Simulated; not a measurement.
# SnO2 (model cell, started as CdI2 type): phonon inputs changed, part 3 of 3

Aim: a phonon run on SnO2 (model cell, started as CdI2 type) at the usual settings, then tests of other inputs against it.

DFT PBE, scalar-relativistic, plane waves, PAW.

So far, highest frequency on the path or at a solved wavevector (cm⁻¹): step 3 (the dispersion) 586; step 5 (test: a typed displacement of 0.0005 Å) 587.

The structure was built from a prototype and need not be the compound's stable phase.

## (6) Test: a typed displacement of 0.08 Å

The change under test: a typed displacement of 0.08 Å. A short step drowns in force noise and a long one picks up anharmonic terms. Against the base run the input also has finite displacements, to which this key belongs, in place of linear response, in a 2×2×2 supercell, no typed dielectric and Born tensors and a 10×10×6 k mesh.

input.yaml

```yaml
crystal:
  lattice:
    - [3.2279749001, 0.0, 0.0]
    - [-1.6139874501, 2.7955082663, 0.0]
    - [0.0, 0.0, 5.5239656407]
  atoms:
    - { symbol: Sn, position: [0.0, 0.0, 0.0] }
    - { symbol: O, position: [0.3333333333, 0.6666666667, 0.1831356204] }
    - { symbol: O, position: [0.6666666667, 0.3333333333, 0.8168643796] }
kpoints:
  mp_grid: { grid: [10, 10, 6] }
hamiltonian:
  xc: pbe
scf:
  occupations: { method: fixed }
output:
  eigenvalues: true
phonons:
  method: fd
  supercell: [2, 2, 2]
  temperatures: { t_max: 1000, t_step: 50 }
  qpath:
    path:
      - [[0.0, 0.0, 0.0], [0.5, 0.0, 0.0], [0.33333333, 0.33333333, 0.0], [0.0, 0.0, 0.0], [0.0, 0.0, 0.5], [0.5, 0.0, 0.5], [0.33333333, 0.33333333, 0.5], [0.0, 0.0, 0.5]]
      - [[0.5, 0.0, 0.5], [0.5, 0.0, 0.0]]
      - [[0.33333333, 0.33333333, 0.5], [0.33333333, 0.33333333, 0.0]]
    npoints: 10
  amplitude: 0.08
```

On the command line:

```console
$ dft run input.yaml --threads 4 --pin off --max-ram 7168MiB --backend cpu --events-out ev --progress --plain --runs-dir out
```

Numbers of over 12 decimals in the logs are rounded to 6 here.

The log of the run:

```text
[...]
Crystal: 24 atoms, lattice volume = 398.779 Å³
Basis set: ecut = 420 eV, 7825 PW (Γ), exchange–correlation on 90×90×150 points (8 copies of the dense FFT grid, shifted against one another)
Bands: 128, of which v1, the nominal top of the filled ones, is band 104 counted from 1 (103 counted from 0)
Symmetry: 96 space group operations
k-points: 12 of 75
[...]
SCF iter   1: F=—  HF=-57268.217228 eV  |F-HF|=—  |Δ(HF+E_count)|=         —  Δρ=5.76e-7  dr2=7.51e-10  ethr=4.81e-12  ⟨swp⟩=3.1  Hψ=3853  notcnv=0
[...]
SCF iter   2: F=-57268.217228 eV  HF=-57268.217228 eV  |F-HF|=1.38e-10  |Δ(HF+E_count)|=  1.09e-10  Δρ=2.65e-7  dr2=1.74e-10  ethr=1.00e-12  ⟨swp⟩=4.0  Hψ=4456  notcnv=0
SCF 1 converged in 2 iterations: F = -57268.217228 eV  dr2 = 1.74e-10
[...]
Crystal: 3 atoms, lattice volume = 49.847 Å³
Basis set: ecut = 420 eV, 991 PW (Γ), exchange–correlation on 48×48×80 points (8 copies of the dense FFT grid, shifted against one another)
Bands: 17, of which v1, the nominal top of the filled ones, is band 13 counted from 1 (12 counted from 0)
Symmetry: 12 space group operations
k-points: 172 of 600 (irreducible under 2 space group operations, time reversal used)
[...]
SCF iter   4: F=-7158.527153 eV  HF=-7158.527153 eV  |F-HF|=3.64e-12  |Δ(HF+E_count)|=  4.09e-11  Δρ=3.92e-8  dr2=7.58e-13  ethr=1.00e-12  ⟨swp⟩=6.6  Hψ=11081  notcnv=0
SCF 2 converged in 4 iterations: F = -7158.527153 eV  dr2 = 7.58e-13
[...]
Bands: 14, of which v1, the nominal top of the filled ones, is band 13 counted from 1 (12 counted from 0)
k-points: 165 of 600 (irreducible under 4 space group operations)
[...]
Eigensolver: Dense (165 Hₖ)
SCF iter   1: F=—  HF=-7158.532562 eV  |F-HF|=—  |Δ(HF+E_count)|=         —  Δρ=5.84e-4  dr2=2.48e-5  ethr=1.00e-1
[...]
SCF iter   4: F=-7158.532587 eV  HF=-7158.532586 eV  |F-HF|=1.42e-8  |Δ(HF+E_count)|=   7.76e-7  Δρ=1.39e-5  dr2=3.13e-8  ethr=1.02e-8
SCF 1 converged in 4 iterations: F = -7158.532587 eV  dr2 = 3.13e-8
[...]
Symmetry: 2 space group operations
k-points: 24 of 75 (time reversal used)
[...]
SCF iter  13: F=-57268.147802 eV  HF=-57268.147802 eV  |F-HF|=1.46e-11  |Δ(HF+E_count)|=  1.02e-10  Δρ=1.38e-7  dr2=8.97e-11  ethr=1.00e-12  ⟨swp⟩=4.0  Hψ=13329  notcnv=0
SCF 2 converged in 13 iterations: F = -57268.147802 eV  dr2 = 8.97e-11
[...]
SCF iter  13: F=-57268.184459 eV  HF=-57268.184459 eV  |F-HF|=2.91e-11  |Δ(HF+E_count)|=  3.64e-11  Δρ=9.77e-8  dr2=3.37e-11  ethr=1.00e-12  ⟨swp⟩=5.0  Hψ=10316  notcnv=0
SCF 3 converged in 13 iterations: F = -57268.184459 eV  dr2 = 3.37e-11
[...]
SCF iter  10: F=-57268.176431 eV  HF=-57268.176431 eV  |F-HF|=2.18e-11  |Δ(HF+E_count)|=  4.29e-10  Δρ=1.40e-7  dr2=8.03e-11  ethr=1.00e-12  ⟨swp⟩=5.2  Hψ=11786  notcnv=0
SCF 4 converged in 10 iterations: F = -57268.176431 eV  dr2 = 8.03e-11
the harmonic batch is solved at displacements of 0.04 Å and a dr2 threshold of 1.0e-9 eV too, to whose constants those of the typed 0.08 Å and 1.0e-9 eV are held (scf.occupations.method, Limitations)
SCF iter   1: F=—  HF=-57268.217228 eV  |F-HF|=—  |Δ(HF+E_count)|=         —  Δρ=5.76e-7  dr2=7.51e-10  ethr=4.81e-12  ⟨swp⟩=3.1  Hψ=3853  notcnv=0
SCF iter   2: F=-57268.217228 eV  HF=-57268.217228 eV  |F-HF|=1.38e-10  |Δ(HF+E_count)|=  1.09e-10  Δρ=2.65e-7  dr2=1.74e-10  ethr=1.00e-12  ⟨swp⟩=4.0  Hψ=4456  notcnv=0
SCF 5 converged in 2 iterations: F = -57268.217228 eV  dr2 = 1.74e-10
[...]
SCF iter  13: F=-57268.200019 eV  HF=-57268.200019 eV  |F-HF|=1.46e-11  |Δ(HF+E_count)|=  2.91e-11  Δρ=6.61e-8  dr2=2.20e-11  ethr=1.00e-12  ⟨swp⟩=5.0  Hψ=10345  notcnv=0
SCF 6 converged in 13 iterations: F = -57268.200019 eV  dr2 = 2.20e-11
[...]
SCF iter  12: F=-57268.208598 eV  HF=-57268.208598 eV  |F-HF|=7.28e-12  |Δ(HF+E_count)|=  5.82e-11  Δρ=1.08e-7  dr2=4.60e-11  ethr=1.00e-12  ⟨swp⟩=4.0  Hψ=11103  notcnv=0
SCF 7 converged in 12 iterations: F = -57268.208598 eV  dr2 = 4.60e-11
[...]
SCF iter  12: F=-57268.207602 eV  HF=-57268.207602 eV  |F-HF|=2.91e-11  |Δ(HF+E_count)|=  2.91e-11  Δρ=1.13e-7  dr2=4.74e-11  ethr=1.00e-12  ⟨swp⟩=4.0  Hψ=11186  notcnv=0
SCF 8 converged in 12 iterations: F = -57268.207602 eV  dr2 = 4.74e-11
WARN: the harmonic batch is taken at displacements of 0.04 Å and a dr2 threshold of 1.0e-9 eV from here on, in place of the typed 0.08 Å and 1.0e-9 eV, a step that its levels, its solves or its constants may not bear out (scf.occupations.method, Limitations); of what is allowed (1 % of a squared frequency or a pattern's product, and what the solves leave) the two part by 2.89
[...]
SCF iter   1: F=—  HF=-57268.217228 eV  |F-HF|=—  |Δ(HF+E_count)|=         —  Δρ=5.76e-7  dr2=7.51e-10  ethr=4.81e-12  ⟨swp⟩=3.1  Hψ=3853  notcnv=0
SCF iter   2: F=-57268.217228 eV  HF=-57268.217228 eV  |F-HF|=1.38e-10  |Δ(HF+E_count)|=  1.09e-10  Δρ=2.65e-7  dr2=1.74e-10  ethr=1.00e-12  ⟨swp⟩=4.0  Hψ=4456  notcnv=0
SCF 9 converged in 2 iterations: F = -57268.217228 eV  dr2 = 1.74e-10
[...]
SCF iter  12: F=-57268.212935 eV  HF=-57268.212935 eV  |F-HF|=7.28e-12  |Δ(HF+E_count)|=  1.31e-10  Δρ=9.99e-8  dr2=4.44e-11  ethr=1.00e-12  ⟨swp⟩=5.0  Hψ=9889  notcnv=0
SCF 10 converged in 12 iterations: F = -57268.212935 eV  dr2 = 4.44e-11
[...]
SCF iter  11: F=-57268.215011 eV  HF=-57268.215011 eV  |F-HF|=7.28e-12  |Δ(HF+E_count)|=  1.31e-10  Δρ=1.20e-7  dr2=5.31e-11  ethr=1.00e-12  ⟨swp⟩=5.0  Hψ=11348  notcnv=0
SCF 11 converged in 11 iterations: F = -57268.215011 eV  dr2 = 5.31e-11
[...]
SCF iter  11: F=-57268.214889 eV  HF=-57268.214889 eV  |F-HF|=2.91e-11  |Δ(HF+E_count)|=  1.31e-10  Δρ=1.18e-7  dr2=5.20e-11  ethr=1.00e-12  ⟨swp⟩=5.0  Hψ=10972  notcnv=0
SCF 12 converged in 11 iterations: F = -57268.214889 eV  dr2 = 5.20e-11
the harmonic batch is taken at displacements of 0.02 Å and a dr2 threshold of 1.0e-9 eV from here on, in place of 0.04 Å and 1.0e-9 eV, a step that its levels, its solves or its constants may not bear out (scf.occupations.method, Limitations); of what is allowed (1 % of a squared frequency or a pattern's product, and what the solves leave) the two part by 0.72
[...]
SCF converged after 2 iterations
Free energy (F): -57268.217228 eV
[...]
Internal energy: -57268.217228 eV  (E = F + TS)
E sigma→0 (E₀):  -57268.217228 eV
Fermi energy:    4.149855 eV
[...]
--- Forces (eV/Å), atoms counted from 1 ---
  atom   1  Sn    -0.00000000     0.00000000    -0.00000000
  atom   2  O     -0.00000000    -0.00000000    -0.00008874
  atom   3  O      0.00000000     0.00000000     0.00008874
  atom   4  Sn    -0.00000000     0.00000000    -0.00000000
  atom   5  O     -0.00000000    -0.00000000    -0.00008874
  atom   6  O      0.00000000     0.00000000     0.00008874
  atom   7  Sn    -0.00000000     0.00000000     0.00000000
  atom   8  O     -0.00000000    -0.00000000    -0.00008874
  atom   9  O      0.00000000     0.00000000     0.00008874
  atom  10  Sn    -0.00000000     0.00000000     0.00000000
  atom  11  O     -0.00000000    -0.00000000    -0.00008874
  atom  12  O      0.00000000     0.00000000     0.00008874
  atom  13  Sn    -0.00000000    -0.00000000    -0.00000000
  atom  14  O     -0.00000000     0.00000000    -0.00008874
  atom  15  O      0.00000000     0.00000000     0.00008874
  atom  16  Sn    -0.00000000     0.00000000    -0.00000000
  atom  17  O     -0.00000000    -0.00000000    -0.00008874
  atom  18  O      0.00000000     0.00000000     0.00008874
  atom  19  Sn    -0.00000000    -0.00000000    -0.00000000
  atom  20  O     -0.00000000    -0.00000000    -0.00008874
  atom  21  O      0.00000000    -0.00000000     0.00008874
  atom  22  Sn    -0.00000000    -0.00000000    -0.00000000
  atom  23  O     -0.00000000     0.00000000    -0.00008874
  atom  24  O      0.00000000     0.00000000     0.00008874
  max |Σ_I F_I| component: 4.34e-19 eV/Å
--- Band table (eV; the first three rows and the last of 12) ---
  k-point 0: bands = [... 100 lower, 3.9874, 4.0129, 4.0129, 4.0129, 6.4527, 7.0829, 9.4885, 9.4885, ... 20 higher]
  k-point 1: bands = [... 100 lower, 3.9978, 4.0104, 4.0104, 4.0104, 6.6152, 6.9277, 9.5014, 9.5014, ... 20 higher]
  k-point 2: bands = [... 100 lower, 4.0424, 4.0432, 4.0568, 4.0568, 6.9884, 7.5031, 9.4393, 9.4786, ... 20 higher]
  k-point 11: bands = [... 100 lower, 4.0683, 4.0804, 4.0869, 4.1318, 8.8126, 8.8259, 8.8940, 8.9120, ... 20 higher]
[...]
ASR residual: 9.001e-4 → 0.000e0 eV/Å²; symmetrization residual: 1.687e-3 eV/Å²
  largest component of a force at the reference: 8.9e-5 eV/Å
  ASR residual per site (eV/Å²): 9.00e-4 5.55e-4 5.55e-4
  Γ frequencies (cm⁻¹): 0.00 0.00 0.00 379.95 379.95 430.16 430.16 474.79 478.28
[...]
ε∞ (high-frequency dielectric tensor):
        4.031443    -0.000000     0.000000
       -0.000000     4.031443     0.000000
        0.000000     0.000000     2.212728
[...]
Born effective charges Z* (e; rows j = field, columns β = displacement):
    site 0:
         4.53431   -0.00000    0.00000
        -0.00000    4.53431    0.00000
         0.00000    0.00000    1.60011
    site 1:
        -2.26715    0.00000   -0.00000
         0.00000   -2.26715   -0.00000
        -0.00000   -0.00000   -0.80006
    site 2:
        -2.26715    0.00000   -0.00000
         0.00000   -2.26715   -0.00000
        -0.00000   -0.00000   -0.80006
  Z* charge neutrality: 1.622e-3 e pre-enforcement
[...]
optical modes at Γ without the LO–TO term, one row a degenerate level:
      ω (cm⁻¹)  modes    IR ((D/Å)²/amu)
        379.95      2            37.6392
        430.16      2             0.0000
        474.79      1             0.0000
        478.28      1             2.3436
  optical modes at Γ + LO–TO along q̂ = [1.0000, 0.0000, 0.0000]:
      ω (cm⁻¹)  modes    IR ((D/Å)²/amu)
        379.95      1            18.8196
        430.16      2             0.0000
        474.79      1             0.0000
        478.28      1             2.3436
        586.60      1            18.8196
  optical modes at Γ + LO–TO along q̂ = [0.0000, 1.0000, 0.0000]:
      ω (cm⁻¹)  modes    IR ((D/Å)²/amu)
        379.95      1            18.8196
        430.16      2             0.0000
        474.79      1             0.0000
        478.28      1             2.3436
        586.60      1            18.8196
  optical modes at Γ + LO–TO along q̂ = [0.0000, 0.0000, 1.0000]:
      ω (cm⁻¹)  modes    IR ((D/Å)²/amu)
        379.95      2            37.6392
        430.16      2             0.0000
        474.79      1             0.0000
        523.52      1             2.3436
[...]
```

The job ended after 5.9 min (4 threads of Arm Neoverse V2, shared host; peak memory 2.1 GiB; 23 min of CPU time).

Numbers from this step:

- sum-rule residual before enforcement: 9.00e-4 eV/Å²
- miss of the charge sum rule: 0.001622 e
- highest frequency on the path or at a solved wavevector: 587 cm⁻¹
- mean frequency: 352.1 cm⁻¹
- highest optical mode at the zone centre (no LO-TO term): 478.3 cm⁻¹
- lowest optical zone-centre mode: 379.9 cm⁻¹
- top of the zone-centre spectrum with the field: 586.6 cm⁻¹

Without the LO-TO term. Patterns of degenerate modes are one choice out of their space. The modes at Γ (shares of kinetic energy by element, %):

```
mode  frequency (cm⁻¹)  symmetry  Sn %  O %
   1               0.0  acoustic    79   21
   2               0.0  acoustic    79   21
   3               0.0  acoustic    79   21
   4             379.9        Eu    21   79
   5             379.9        Eu    21   79
   6             430.2        Eg     0  100
   7             430.2        Eg     0  100
   8             474.8       A1g     0  100
   9             478.3       A2u    21   79
```

With finite displacements and a typed displacement of 0.08 Å in place of linear response, the modes at Γ move by up to 0.5 cm⁻¹. The program judged the typed step too long and went on with 0.02 Å, as its log says.

## (7) Outcome

```json
{"highest optical mode at the zone centre (no LO-TO term), base": "478 cm⁻¹", "lowest optical zone-centre mode, base": "379 cm⁻¹", "highest optical mode at the zone centre (no LO-TO term), a typed displacement of 0.0005 Å": "478 cm⁻¹", "lowest optical zone-centre mode, a typed displacement of 0.0005 Å": "379 cm⁻¹", "highest optical mode at the zone centre (no LO-TO term), a typed displacement of 0.08 Å": "478 cm⁻¹", "lowest optical zone-centre mode, a typed displacement of 0.08 Å": "380 cm⁻¹"}
```

With a supercell key the run was refused at the start: a supercell asked of linear response. With finite displacements and a typed displacement of 0.0005 Å in place of linear response, the modes at Γ move by less than 0.1 cm⁻¹. With finite displacements and a typed displacement of 0.08 Å in place of linear response, the modes at Γ move by up to 0.5 cm⁻¹. The program judged the typed step too long and went on with 0.02 Å, as its log says. The program warns that the interpolation holds no quadrupole term, so branches close to Γ can be off in this crystal. Spin-orbit coupling is left out, which can matter for the heavy elements here. The starting cell was built on a prototype and not taken from a measurement, so the phase need not exist. These are harmonic frequencies at zero temperature: anharmonic shifts, linewidths and thermal expansion are left out.

[Logs are printed without paths, hosts, clocks, repeated set-up lines and the standing remarks that a program may print on its own settings, such as how far it seeks lower states.]

[Hosts, paths, dates, database ids (printed as entryN), source tags and the programs' standing remarks are cut or masked in the printed files.]
